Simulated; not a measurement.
# Re(0001) with 2 layers of random Re-Ta, 2x2: scattering by chemical disorder, part 2 of 2

Wanted: resistance against the alloy's length, first Re(0001) with 2 layers of random Re-Ta, 2x2.

unnamed code; plane-wave DFT, PBE, PAW files; ballistic transport by layer matching (Landauer), zero bias; PAW set soft_1.

So far. Step 3 (With 6 alloy layers): Over the solved energies the transmission per spin lies between 1.70 and 1.76, out of 5.24 channels of the lead on average (up to 5.38).

## 4. With 10 alloy layers

In 10 layers a share of 0.75 of the sites is given to Ta at random. A fresh draw is used; the growth of the resistance with length is what counts.

System of this step: Re(0001) with 10 layers of random Re-Ta, 2x2. The cell holds 80 atoms: 50 Re and 30 Ta. Its edges and angles: a = 5.522 Å, b = 5.522 Å, c = 44.582 Å, α = 90.0°, β = 90.0°, γ = 120.0°. It derives from Re. Regions: lead, 40 atoms (40 Re); scattering region, 40 atoms (30 Ta and 10 Re). The structure is stacked along c, and the current runs across the ab planes.

input.yaml

```yaml
crystal:
  lattice:
    - [5.5216, 0.0, 0.0]
    - [-2.7608, 4.7818458695, 0.0]
    - [0.0, 0.0, 44.582]
  atoms:
    - { symbol: Re, position: [0.1666666667, 0.3333333333, 0.025] }
    - { symbol: Re, position: [0.1666666667, 0.8333333333, 0.025] }
    - { symbol: Re, position: [0.6666666667, 0.3333333333, 0.025] }
    - { symbol: Re, position: [0.6666666667, 0.8333333333, 0.025] }
    - { symbol: Re, position: [0.3333333333, 0.1666666667, 0.075] }
    - { symbol: Re, position: [0.3333333333, 0.6666666667, 0.075] }
    - { symbol: Re, position: [0.8333333333, 0.1666666667, 0.075] }
    - { symbol: Re, position: [0.8333333333, 0.6666666667, 0.075] }
    - { symbol: Re, position: [0.1666666667, 0.3333333333, 0.125] }
    - { symbol: Re, position: [0.1666666667, 0.8333333333, 0.125] }
    - { symbol: Re, position: [0.6666666667, 0.3333333333, 0.125] }
    - { symbol: Re, position: [0.6666666667, 0.8333333333, 0.125] }
    - { symbol: Re, position: [0.3333333333, 0.1666666667, 0.175] }
    - { symbol: Re, position: [0.3333333333, 0.6666666667, 0.175] }
    - { symbol: Re, position: [0.8333333333, 0.1666666667, 0.175] }
    - { symbol: Re, position: [0.8333333333, 0.6666666667, 0.175] }
    - { symbol: Re, position: [0.1666666667, 0.3333333333, 0.225] }
    - { symbol: Re, position: [0.1666666667, 0.8333333333, 0.225] }
    - { symbol: Re, position: [0.6666666667, 0.3333333333, 0.225] }
    - { symbol: Re, position: [0.6666666667, 0.8333333333, 0.225] }
    - { symbol: Ta, position: [0.3333333333, 0.1666666667, 0.275] }
    - { symbol: Ta, position: [0.3333333333, 0.6666666667, 0.275] }
    - { symbol: Ta, position: [0.8333333333, 0.1666666667, 0.275] }
    - { symbol: Ta, position: [0.8333333333, 0.6666666667, 0.275] }
    - { symbol: Ta, position: [0.1666666667, 0.3333333333, 0.325] }
    - { symbol: Ta, position: [0.1666666667, 0.8333333333, 0.325] }
    - { symbol: Ta, position: [0.6666666667, 0.3333333333, 0.325] }
    - { symbol: Re, position: [0.6666666667, 0.8333333333, 0.325] }
    - { symbol: Ta, position: [0.3333333333, 0.1666666667, 0.375] }
    - { symbol: Re, position: [0.3333333333, 0.6666666667, 0.375] }
    - { symbol: Ta, position: [0.8333333333, 0.1666666667, 0.375] }
    - { symbol: Ta, position: [0.8333333333, 0.6666666667, 0.375] }
    - { symbol: Ta, position: [0.1666666667, 0.3333333333, 0.425] }
    - { symbol: Ta, position: [0.1666666667, 0.8333333333, 0.425] }
    - { symbol: Ta, position: [0.6666666667, 0.3333333333, 0.425] }
    - { symbol: Ta, position: [0.6666666667, 0.8333333333, 0.425] }
    - { symbol: Ta, position: [0.3333333333, 0.1666666667, 0.475] }
    - { symbol: Ta, position: [0.3333333333, 0.6666666667, 0.475] }
    - { symbol: Re, position: [0.8333333333, 0.1666666667, 0.475] }
    - { symbol: Ta, position: [0.8333333333, 0.6666666667, 0.475] }
    - { symbol: Ta, position: [0.1666666667, 0.3333333333, 0.525] }
    - { symbol: Ta, position: [0.1666666667, 0.8333333333, 0.525] }
    - { symbol: Ta, position: [0.6666666667, 0.3333333333, 0.525] }
    - { symbol: Re, position: [0.6666666667, 0.8333333333, 0.525] }
    - { symbol: Re, position: [0.3333333333, 0.1666666667, 0.575] }
    - { symbol: Re, position: [0.3333333333, 0.6666666667, 0.575] }
    - { symbol: Ta, position: [0.8333333333, 0.1666666667, 0.575] }
    - { symbol: Ta, position: [0.8333333333, 0.6666666667, 0.575] }
    - { symbol: Re, position: [0.1666666667, 0.3333333333, 0.625] }
    - { symbol: Ta, position: [0.1666666667, 0.8333333333, 0.625] }
    - { symbol: Ta, position: [0.6666666667, 0.3333333333, 0.625] }
    - { symbol: Ta, position: [0.6666666667, 0.8333333333, 0.625] }
    - { symbol: Ta, position: [0.3333333333, 0.1666666667, 0.675] }
    - { symbol: Ta, position: [0.3333333333, 0.6666666667, 0.675] }
    - { symbol: Ta, position: [0.8333333333, 0.1666666667, 0.675] }
    - { symbol: Ta, position: [0.8333333333, 0.6666666667, 0.675] }
    - { symbol: Re, position: [0.1666666667, 0.3333333333, 0.725] }
    - { symbol: Re, position: [0.1666666667, 0.8333333333, 0.725] }
    - { symbol: Re, position: [0.6666666667, 0.3333333333, 0.725] }
    - { symbol: Ta, position: [0.6666666667, 0.8333333333, 0.725] }
    - { symbol: Re, position: [0.3333333333, 0.1666666667, 0.775] }
    - { symbol: Re, position: [0.3333333333, 0.6666666667, 0.775] }
    - { symbol: Re, position: [0.8333333333, 0.1666666667, 0.775] }
    - { symbol: Re, position: [0.8333333333, 0.6666666667, 0.775] }
    - { symbol: Re, position: [0.1666666667, 0.3333333333, 0.825] }
    - { symbol: Re, position: [0.1666666667, 0.8333333333, 0.825] }
    - { symbol: Re, position: [0.6666666667, 0.3333333333, 0.825] }
    - { symbol: Re, position: [0.6666666667, 0.8333333333, 0.825] }
    - { symbol: Re, position: [0.3333333333, 0.1666666667, 0.875] }
    - { symbol: Re, position: [0.3333333333, 0.6666666667, 0.875] }
    - { symbol: Re, position: [0.8333333333, 0.1666666667, 0.875] }
    - { symbol: Re, position: [0.8333333333, 0.6666666667, 0.875] }
    - { symbol: Re, position: [0.1666666667, 0.3333333333, 0.925] }
    - { symbol: Re, position: [0.1666666667, 0.8333333333, 0.925] }
    - { symbol: Re, position: [0.6666666667, 0.3333333333, 0.925] }
    - { symbol: Re, position: [0.6666666667, 0.8333333333, 0.925] }
    - { symbol: Re, position: [0.3333333333, 0.1666666667, 0.975] }
    - { symbol: Re, position: [0.3333333333, 0.6666666667, 0.975] }
    - { symbol: Re, position: [0.8333333333, 0.1666666667, 0.975] }
    - { symbol: Re, position: [0.8333333333, 0.6666666667, 0.975] }
kpoints:
  mp_grid: { grid: [5, 5, 1] }
hamiltonian:
  xc: pbe
  pseudopotentials: { kind: paw, paw: { folder: soft_1 } }
scf:
  occupations: { method: fermi_dirac, width: 0.1 }
output:
  transmission:
    leads: [[0, 8]]
    kmesh: [10, 10]
    e_range: [-0.05, 0.05]
    de: 0.05
  write_potential: true
  write_density: true
  volumetric_format: npy
```

Command:

```sh
dft run input.yaml --threads 4 --pin off --max-ram 15360MiB --backend cpu --events-out ev --progress --plain --runs-dir out
```

Numbers of over 12 decimals in the logs are rounded to 6 here.

The log of the run:

```text
[...]
Crystal: 80 atoms, lattice volume = 1177.118 Å³
Basis set: ecut = 420 eV, 23015 PW (Γ)
Bands: 684, of which v1, the nominal top of the filled ones, is band 570 counted from 1 (569 counted from 0)
Symmetry: 1 space group operations
[...]
k-points: 13 of 25 (time reversal used)
[...]
SCF iter   1: F=—  HF=-841518.029691 eV  |F-HF|=—  |Δ(HF+E_count)|=         —  Δρ=1.30e-1  dr2=2.04e4  ethr=3.10e-3  ⟨swp⟩=4.7  Hψ=27426  notcnv=0  defer=112
[...]
SCF iter  10: F=-841432.799732 eV  HF=-841432.799732 eV  |F-HF|=1.98e-9  |Δ(HF+E_count)|=   1.28e-8  Δρ=1.55e-7  dr2=2.14e-9  ethr=8.77e-12  ⟨swp⟩=10.0  Hψ=22610  notcnv=0
SCF 1 converged in 10 iterations: F = -841432.799732 eV  dr2 = 2.14e-9
[...]
transmission: 417 of 4160 steps passed
transmission: 832 of 4160 steps passed
[...]
transmission: 4160 of 4160 steps passed
SCF converged after 10 iterations
Free energy (F): -841432.799732 eV
[...]
Internal energy: -841430.203432 eV  (E = F + TS)
E sigma→0 (E₀):  -841431.501582 eV
Entropy (-TS):   -2.596301 eV (-32.454 meV/atom)
Fermi energy:    23.922854 eV
[...]
--- Band table (eV; the first three rows and the last of 13) ---
  k-point 0: bands = [... 566 lower, 24.4241, 24.4654, 24.4800, 24.4966, 24.5782, 24.5842, 24.6160, 24.6422, ... 110 higher]
  k-point 1: bands = [... 566 lower, 24.1580, 24.1744, 24.1959, 24.2078, 24.2360, 24.2506, 24.2787, 24.3025, ... 110 higher]
  k-point 2: bands = [... 566 lower, 23.6606, 23.7098, 23.7470, 23.7565, 23.7736, 23.7854, 23.8249, 23.8529, ... 110 higher]
  k-point 12: bands = [... 566 lower, 23.7942, 23.8392, 23.8584, 23.8641, 23.8994, 23.9172, 23.9333, 23.9480, ... 110 higher]
--- Transmission ---
  basis      : 235 plane waves across, 80 finite elements along
  points     : 52, standing for a mesh of 10 x 10
[...]
channels       : 5.380000e0 a spin
[...]
junction   : crystal 0 to crystal 0, 0.70 to 40.82 Å
    transmission   : 1.458960e0 a spin
[...]
```

It took 24 min on 4 threads of Arm Neoverse V2, shared host; peak memory 8.2 GiB; 90 min of CPU time.

Numbers from this step:

```yaml
free_energy: -841432.7997 eV
energy_at_zero_smearing: -841431.5016 eV
fermi_energy: 23.92 eV
transmission_per_spin_nearest_the_fermi_level: 1.459
step_of_the_lead_s_potential: 26.6 meV
```

Per spin. Table of transmission, zone mean by energy, zero at the Fermi level:

| energy (eV) | transmission, zone mean |
| --- | --- |
| -0.0500 | 1.41 |
| 0.0000 | 1.46 |
| 0.0500 | 1.32 |

Over the solved energies the transmission per spin lies between 1.32 and 1.46, out of 5.24 channels of the lead on average (up to 5.38). The log calls the step of a lead's potential too much.

## 5. Resistance against length

This step: plane-wave DFT, PBE, PAW files; ballistic transport by layer matching (Landauer), zero bias; residual resistivity from the slope of the area resistance, atoms on the host's lattice; PAW set soft_1.

This step gave:

```
resistivity           : 51.14 µΩ cm
intercept             : 0.6448 fΩ m²
scatter about the fit : 0.003948 fΩ m²
```

Resistance, by row:

| run | length (Å) | T | channels N | RA (fΩ m²) |
| --- | --- | --- | --- | --- |
| n2 | 4.458 | 2.233 | 5.24 | 0.8756 |
| n6 | 13.37 | 1.727 | 5.24 | 1.323 |
| n10 | 22.29 | 1.398 | 5.24 | 1.788 |

Area resistance against length of the alloy:

| length of the alloy (Å) | area resistance (fΩ m²) |
| --- | --- |
| 4.46 | 0.876 |
| 13.37 | 1.32 |
| 22.29 | 1.79 |

The area resistance goes from 0.88 to 1.8 fΩ m² between 4.5 and 22.3 Å, a slope of 51 µΩ cm.

By hand from the end points: (1.788 − 0.8756) fΩ m² / (22.29 − 4.46) Å = 51 µΩ cm, since 1 fΩ m² per Å is 1000 µΩ cm.

## 6. Outcome

| Item | Value |
| --- | --- |
| resistivity from the slope | 51.1 µΩ cm |
| area resistance over 4.46 Å | 0.876 fΩ m² |
| area resistance over 13.4 Å | 1.32 fΩ m² |
| area resistance over 22.3 Å | 1.79 fΩ m² |

What this shows: The slope gives 51 µΩ cm. The points scatter by 0.0039 fΩ m² about the line, with one random draw a length in a 2x2 cell, so the slope is a rough value. Read with a model of isotropic scattering on a spherical Fermi surface and the lead's 1.5×10¹⁵ S/m², this slope means a mean free path near 9.7 Å (a rough figure, since the alloy's own channel count differs); over these lengths the model's slope is within 3 % of its bulk resistivity. The atoms sit on the host's lattice, so scattering by size misfit is left out. With 75 % of Ta, whose own structure is another, this is a hypothetical phase. Spin-orbit coupling is left out, which matters for Re and Ta. A lead's potential steps by up to 27 meV from period to period, which the log calls too much, so longer leads could move the result.

[Logs are printed without paths, hosts, clocks, repeated set-up lines and the standing remarks that a program may print on its own settings, such as how far it seeks lower states.]

[Hosts, paths, dates, database ids (printed as entryN), source tags and the programs' standing remarks are cut or masked in the printed files.]
